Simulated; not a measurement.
# Cooling As2Se3 (160 atoms) from the melt by DFT dynamics, part 2 of 2

Aim: cool As2Se3 (160 atoms) from the melt with forces from DFT, and see what structure freezes in.

Kohn-Sham DFT, PBE+D3(BJ), PAW (set soft_2, large core), plane waves.

The cell: 64 As and 96 Se. Sampling is at Γ alone, for a cell whose shortest periodic width is 16 Å.

So far, density (g/cm³): step 5 (structure statistics late in the run) 4.60.

### Step 7. Held at 300 K

A hold at room temperature samples the structure of the quenched cell.

The input, input.yaml:

```yaml
crystal:
  lattice:
    - [16.4652, 0.0, 0.0]
    - [0.0, 16.4652, 0.0]
    - [0.0, 0.0, 16.4652]
  atoms:
    - { symbol: As, position: [0.00987, 0.33226, 0.16145] }
    - { symbol: As, position: [0.271, 0.06957, 0.176] }
    - { symbol: As, position: [0.1182, 0.63419, 0.61379] }
    - { symbol: As, position: [0.10755, 0.06766, 0.15515] }
    [... 150 atom lines left out ...]
    - { symbol: Se, position: [0.56482, 0.87669, 0.56215] }
    - { symbol: Se, position: [0.9167, 0.72805, 0.68447] }
    - { symbol: Se, position: [0.35204, 0.59143, 0.56664] }
    - { symbol: Se, position: [0.12684, 0.0605, 0.91162] }
    - { symbol: Se, position: [0.92304, 0.19029, 0.86545] }
    - { symbol: Se, position: [0.80048, 0.75611, 0.45786] }
kpoints:
  mp_grid: { grid: [1, 1, 1] }
hamiltonian:
  xc: pbe
  pseudopotentials: { kind: paw, core: large }
  dispersion: d3bj
scf:
  occupations: { method: fermi_dirac, width: 0.05 }
output:
  forces: true
md:
  timestep: 3
  n_steps: 70
  ensemble: nvt_nose_hoover
  temperature: 300
  initial_velocities: maxwell_boltzmann
  seed: 6887
```

Started as:

```
> dft run input.yaml --threads 32 --pin off --max-ram 92160MiB --backend cuda --events-out ev --progress --plain --runs-dir out --max-vram 78GiB
```

Elapsed: 2.3 min, on 1 × NVIDIA GB200 with 32 threads of Arm Neoverse V2, shared host; peak memory 1.8 GiB; 5.3 min of CPU time.

That memory is the host's.

The trajectory, sampled:

```
time (fs)  T (K)  potential (meV/atom)  conserved (meV/atom)
      0.0    300                   0.0                  0.00
     15.0    313                  -1.7                 -0.01
     27.0    329                  -3.9                 -0.01
     42.0    340                  -5.5                 -0.01
     57.0    344                  -6.5                 -0.01
     69.0    342                  -7.0                 -0.02
     84.0    332                  -6.8                 -0.01
     99.0    324                  -7.1                 -0.01
    111.0    322                  -7.8                 -0.02
    126.0    314                  -8.0                 -0.01
    141.0    316                  -9.2                 -0.01
    153.0    330                 -11.7                 -0.02
    168.0    341                 -13.8                 -0.03
    183.0    326                 -12.7                 -0.02
    195.0    311                 -11.3                 -0.01
    210.0    313                 -12.1                 -0.01
```

Mean square displacement from the first frame to the last: As 0.14 Å², Se 0.16 Å².

The mean square displacement by time lag:

```
time lag (fs)  As (Å²)  Se (Å²)
          3.0   9.6e-5   9.3e-5
          6.0   3.8e-4   3.7e-4
          9.0   8.6e-4   8.4e-4
         15.0  0.00237  0.00231
         18.0  0.00339  0.00331
         24.0  0.00593  0.00581
         27.0  0.00743  0.00730
         30.0  0.00907  0.00894
         36.0   0.0127   0.0126
         39.0   0.0147   0.0146
         45.0   0.0189   0.0190
         48.0   0.0212   0.0213
         54.0   0.0257   0.0262
         57.0   0.0280   0.0287
         60.0   0.0304   0.0313
         66.0   0.0350   0.0366
         69.0   0.0373   0.0393
         75.0   0.0419   0.0447
         78.0   0.0441   0.0474
         81.0   0.0463   0.0501
         87.0   0.0505   0.0555
         90.0   0.0525   0.0581
         96.0   0.0565   0.0634
         99.0   0.0584   0.0660
        105.0   0.0622   0.0712
```

Over the second half of 210 fs the temperature averages 322 K with swings of 10 K r.m.s. The conserved energy stays within 0.03 meV/atom. From first frame to last Se has the largest mean square displacement, 0.16 Å² at the end; the farthest move is 0.89 Å. The run spans 0.21 ps, too short for its means to be equilibrium values.

### Step 8. Local order late in the run

The g(r) is a mean over the second half.

Density 4.60 g/cm³, 27.90 Å³ an atom.

Mean of 13 frames. g(r), total and by pair (bins of 0.2 Å):

```
r (Å)  total  Se-Se  Se-As  As-As
 2.10   0.01   0.04   0.00   0.00
 2.30   0.98   1.02   1.22   0.18
 2.50   2.65   0.96   3.67   3.38
 2.70   0.64   0.21   0.77   1.26
 2.90   0.41   0.31   0.55   0.19
 3.10   0.75   0.67   0.92   0.46
 3.30   1.01   1.14   1.02   0.70
 3.50   1.24   1.53   1.15   0.87
 3.70   1.56   1.90   1.38   1.28
 3.90   1.54   1.51   1.43   1.90
 4.10   1.16   1.27   1.07   1.17
 4.30   0.86   0.83   0.86   0.95
 4.50   0.76   0.83   0.71   0.78
 4.70   0.75   0.70   0.84   0.64
 4.90   0.74   0.66   0.75   0.86
 5.10   0.73   0.74   0.77   0.62
 5.30   1.01   1.12   0.96   0.87
 5.50   1.16   1.30   1.09   1.02
 5.70   1.16   1.17   1.17   1.08
 5.90   1.10   0.96   1.19   1.14
 6.10   1.00   0.99   0.98   1.08
 6.30   0.94   0.94   0.92   0.97
 6.50   0.96   0.84   0.98   1.14
 6.70   0.97   0.98   0.96   1.01
 6.90   1.10   1.06   1.12   1.08
 7.10   1.04   1.10   1.01   1.03
 7.30   1.02   1.10   0.94   1.08
 7.50   0.96   1.02   0.91   0.96
```

### Step 9. Results

```yaml
mean_temperature_second_half_liquid_at_1200_k: 1188 K
temperature_swing_second_half_liquid_at_1200_k: 109.4 K
mean_pressure_second_half_liquid_at_1200_k: 0.1906 GPa
slope_of_the_conserved_energy_against_time_by_least_squares_liquid_at_1200_k: -0.0581 meV/atom/ps
mean_temperature_second_half_held_at_300_k: 322 K
temperature_swing_second_half_held_at_300_k: 10.28 K
slope_of_the_conserved_energy_against_time_by_least_squares_held_at_300_k: -0.0488 meV/atom/ps
wall_time_of_the_5_dft_runs: 33 min
```

What this shows: Melting at 1600 K: by the end of the lags followed (0.36 ps), the least mobile element has a mean square displacement of 1.2 Å², too little over such short lags to show that the memory of the start is lost. Liquid at 1200 K: by the end of the lags followed (0.32 ps), the least mobile element has a mean square displacement of 1.4 Å², too little over such short lags to show that the memory of the start is lost. Quench from 1200 to 300 K: the potential energy falls by 178 meV/atom from the first block (1169 K) to the last (345 K); harmonic vibrations alone would give 106 meV/atom, and the rest comes from structural change and anharmonicity.

Calculation beside experiment:

```
                     quantity  measured  this cell  difference  method of the measurement
nearest As–Se distance, glass    2.37 Å     2.47 Å      +4.2 %                    AXS+RMC
```

The cell differs from the measured distances by up to 4.2 %. Distances of this cell are positions of the first main peak of g(r), or bond means where the peak is narrow; means over all bonds within a cutoff lie farther out for broad shells. The structures come from short DFT dynamics in a small cell, at a density set beforehand until any relaxation of the cell. Our coordination numbers hang on a cutoff, and experiments count neighbours in their own ways.

[Logs are printed without paths, hosts, clocks, repeated set-up lines and the standing remarks that a program may print on its own settings, such as how far it seeks lower states.]

[Hosts, paths, dates, database ids (printed as entryN), source tags and the programs' standing remarks are cut or masked in the printed files.]
